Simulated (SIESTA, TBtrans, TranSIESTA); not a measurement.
# 3 layers of NaCl(001) between Na(100) leads: electron transport, part 2 of 5

How does 3 layers of NaCl(001) between Na(100) leads carry current as the voltage rises? The current runs along the third cell vector; the first and last atoms are layers of the leads.

SIESTA 5.4.2, TranSIESTA 5.4.2 and TBtrans 5.4.2; LDA, numerical atomic orbitals (SZP), PseudoDojo norm-conserving files converted to PSML; Green functions with half-infinite leads (the session's first sound run).

So far. Step 2 (The electrode): SIESTA lists orbital radii in bohr. The longest on the lead's atoms, 8.74 bohr, is 4.62 Å, so two such orbitals overlap up to 9.25 Å; the nearest atoms of layers two apart are 10.91 Å apart. The projectors of the pseudopotentials let the Hamiltonian reach a little farther than the overlap. Step 3 (Self-consistent junction, 0 V): The open region is not held to a fixed charge; it ends 0.0034 electron under neutrality, which is small.

### Step 4. Transmission at zero bias

This step: LDA, numerical atomic orbitals (SZP), PseudoDojo norm-conserving files converted to PSML; open system by non-equilibrium Green functions (TBtrans 5.4.2).

T(E) comes from the Green function of the saved Hamiltonian with both leads attached, energy by energy.

File TBT.fdf:

```
TS.Voltage 0 eV
%block TBT.k
  12 0 0 0.0
  0 12 0 0.0
  0 0 1 0.0
%endblock TBT.k
%block TBT.Contour.line
  from -1.02 eV to 1.02 eV
  delta 0.04 eV
  method mid-rule
%endblock TBT.Contour.line
TBT.T.Bulk true
TBT.DOS.Gf true
TBT.T.Eig 0
TBT.Elecs.Eta 0.0001 eV
%include DEV.fdf
```

Launch:

```sh
$ OMP_NUM_THREADS=1 mpirun -n 4 tbtrans TBT.fdf > main.tbt0.out
```

What it wrote:

```text
[set-up: chosen lines alone; mixer, timer, moment and ruler lines and repeats of a warning are left out throughout]
                           *  WELCOME TO TBtrans  *
reinit: Reading from file TBT.fdf
reinit: System Label: DEV
tbt: Number of transport k-points = 74
tbt: Electronic temperature (reference)             =  300.0000 K
tbt: No applied bias
tbt:           >> Electrodes <<
tbt: >> Left
tbt:   Chemical shift                               =    0.000000 eV
tbt:   Electronic temperature                       =  300.000000 K
tbt:   Electrode self-energy imaginary Eta          =  0.1000E-03 eV
tbt: >> Right
tbt:   Chemical shift                               =    0.000000 eV
tbt:   Electronic temperature                       =  300.000000 K
tbt:   Electrode self-energy imaginary Eta          =  0.1000E-03 eV
ts:              >> TBtrans contour <<
 Left principal cell is perfect!
 Right principal cell is perfect!
Region (11): [A]-device
  [ 5 -- 15 ]
  [ 1 -- 4 ]
  [ 5 -- 8 ]
  [ 16 -- 19 ]
  [ 12 -- 15 ]
Region (3): [TRI] device region
tbt: [memory] sum of electrode and sparse: 1.266 MB
tbt: Estimated file size of DEV.TBT.nc: 2.280 MB
[...]
Currents (ensure entire Fermi function window):
Left -> Right, V [V] / I [A]:  0.00000     V /  0.00000     A
Left -> Right, V [V] / P [W]:  0.00000     V /  0.00000     W
```

Elapsed: 6.5 s, on 4 MPI ranks of Arm Neoverse V1, shared host; peak memory 0.16 GiB.

Numbers from this step:

```
transmission at the Fermi level : 0.01064
open channels of the lead       : 1.229
conductance                     : 0.01071 G₀
conductance per area            : 4.70e12 S/m²
thermopower                     : -17.19 μV/K
```

One spin. The transmission by energy, zero at the Fermi level:

```tsv
energy (eV)	transmission
-1.000	0.00137
-0.960	0.00147
-0.880	0.00170
-0.840	0.00183
-0.800	0.00197
-0.720	0.00229
-0.680	0.00247
-0.640	0.00267
-0.560	0.00313
-0.520	0.00339
-0.440	0.00400
-0.400	0.00435
-0.360	0.00473
-0.280	0.00563
-0.240	0.00615
-0.200	0.00672
-0.120	0.00806
-0.080	0.00883
-0.040	0.00969
0.000	0.0106
0.040	0.0117
0.080	0.0128
0.120	0.0141
0.200	0.0171
0.240	0.0188
0.280	0.0206
0.360	0.0248
0.400	0.0272
0.440	0.0298
0.520	0.0355
0.560	0.0387
0.640	0.0456
0.680	0.0493
0.720	0.0532
0.800	0.0615
0.840	0.0659
0.880	0.0704
0.960	0.0799
1.000	0.0849
```

At the mean Fermi level; k in fractions of b1, b2. Transmission by k, the first 40 of 74 rows:

```tsv
k1	k2	weight	t
-0.4167	0	0.01389	5.93e-5
-0.3333	0	0.01389	4.17e-5
-0.25	0	0.01389	0.003287
-0.1667	0	0.01389	0.03334
-0.08333	0	0.01389	0.1388
0	0	0.006944	0.2219
0.5	0	0.006944	3.29e-5
-0.4167	0.08333	0.01389	2.71e-5
-0.3333	0.08333	0.01389	5.93e-5
-0.25	0.08333	0.01389	0.002634
-0.1667	0.08333	0.01389	0.02286
-0.08333	0.08333	0.01389	0.08784
0	0.08333	0.01389	0.1388
0.08333	0.08333	0.01389	0.08784
0.1667	0.08333	0.01389	0.02286
0.25	0.08333	0.01389	0.002634
0.3333	0.08333	0.01389	5.93e-5
0.4167	0.08333	0.01389	2.71e-5
0.5	0.08333	0.01389	7.13e-6
-0.4167	0.1667	0.01389	3.88e-5
-0.3333	0.1667	0.01389	1.50e-4
-0.25	0.1667	0.01389	0.001428
-0.1667	0.1667	0.01389	0.007705
-0.08333	0.1667	0.01389	0.02286
0	0.1667	0.01389	0.03334
0.08333	0.1667	0.01389	0.02286
0.1667	0.1667	0.01389	0.007705
0.25	0.1667	0.01389	0.001428
0.3333	0.1667	0.01389	1.50e-4
0.4167	0.1667	0.01389	3.88e-5
0.5	0.1667	0.01389	3.84e-5
-0.4167	0.25	0.01389	5.62e-5
-0.3333	0.25	0.01389	2.73e-4
-0.25	0.25	0.01389	6.82e-4
-0.1667	0.25	0.01389	0.001428
-0.08333	0.25	0.01389	0.002634
0	0.25	0.01389	0.003287
0.08333	0.25	0.01389	0.002634
0.1667	0.25	0.01389	0.001428
0.25	0.25	0.01389	6.82e-4
```

Mulliken DOS an atom, one spin over height of the atomic layer and energy from the Fermi level.

Ten even steps from '_' (0.003 states/eV) to '@' (0.305 states/eV), each cell a mean:
```
**%%::__::%%%%**
**@@::__::@@@@##
##@@::__::@@@@%%
**@@::__::@@@@##
**@@::__::@@%%##
++@@..__..@@##**
++@@..__..@@##**
++@@..__..%%##**
++%%..__..%%##**
++%%..__..%%##**
++%%..__..%%##**
++%%..__..%%##**
++%%______####**
++##______##**++
++##______##**==
++##______##**==
++##______##**==
++**______****==
++**______****==
++**______****++
==**______****==
==++______++**==
```
Columns: height of the atomic layer (Å) from 9.45 to 26.9 (not evenly spaced); rows upwards: energy from the Fermi level (eV) from -1 to 1.

One spin. Open channels of the lead against energy, zero at the Fermi level:

```tsv
energy (eV)	open channels of the lead
-1.000	0.840
-0.920	0.840
-0.880	0.895
-0.800	0.951
-0.720	0.951
-0.640	0.951
-0.600	1.01
-0.520	1.01
-0.440	1.01
-0.360	1.03
-0.320	1.03
-0.240	1.12
-0.160	1.17
-0.120	1.23
-0.040	1.23
0.000	1.23
0.040	1.23
0.120	1.23
0.160	1.28
0.240	1.28
0.320	1.28
0.360	1.34
0.440	1.34
0.520	1.37
0.600	1.48
0.640	1.48
0.720	1.48
0.800	1.52
0.880	1.44
0.920	1.44
1.000	1.27
```

One spin; device region. Density of states, device against energy, zero at the Fermi level; read off at these points:

energy (eV), density of states, device (states/eV) and a bar from the least value:
```
   -1.000       0.90 
   -0.920       0.90 
   -0.880       0.93 #
   -0.800       1.01 ####
   -0.720       1.03 #####
   -0.640       1.02 ####
   -0.600       1.03 #####
   -0.520       1.06 ######
   -0.440       1.05 ######
   -0.360       1.05 ######
   -0.320       1.05 ######
   -0.240       1.14 #########
   -0.160       1.20 ###########
   -0.120       1.26 #############
   -0.040       1.31 ###############
    0.000       1.32 ###############
    0.040       1.32 ###############
    0.120       1.31 ###############
    0.160       1.31 ###############
    0.240       1.36 #################
    0.320       1.35 #################
    0.360       1.40 ##################
    0.440       1.43 ###################
    0.520       1.45 ####################
    0.600       1.59 #########################
    0.640       1.63 ###########################
    0.720       1.66 ############################
    0.800       1.72 ##############################
    0.880       1.64 ###########################
    0.920       1.63 ###########################
    1.000       1.51 ######################
```

The conductance is 0.0107 G0. The thermopower is negative, since T(E) rises through the Fermi level. By hand: With G0 = 2e²/h = 77.48 µS, G = 0.0107 × 77.48 µS = 0.830 µS, a resistance of 1.21 MΩ a cell. Mott's formula S = −(π²k²T/3e) d ln T/dE has the factor 7.33 µV/K × eV at 300 K; T(−0.05 eV) = 0.009477 and T(+0.05 eV) = 0.01198 give a slope of 2.34 per eV and S ≈ -17.1 µV/K, against -17.2 from the full integral. Per area that is a resistance of 0.213 Ω µm². The largest transmission lies at normal incidence, 0.22.

(Continued in part 3 of 5.)

[Logs are printed without paths, hosts, clocks, repeated set-up lines and the standing remarks that a program may print on its own settings, such as how far it seeks lower states.]

[Hosts, paths, dates, database ids (printed as entryN), source tags and the programs' standing remarks are cut or masked in the printed files.]

[The hand estimate by Mott's formula is printed only where it lies within 25 % of the full integral.]
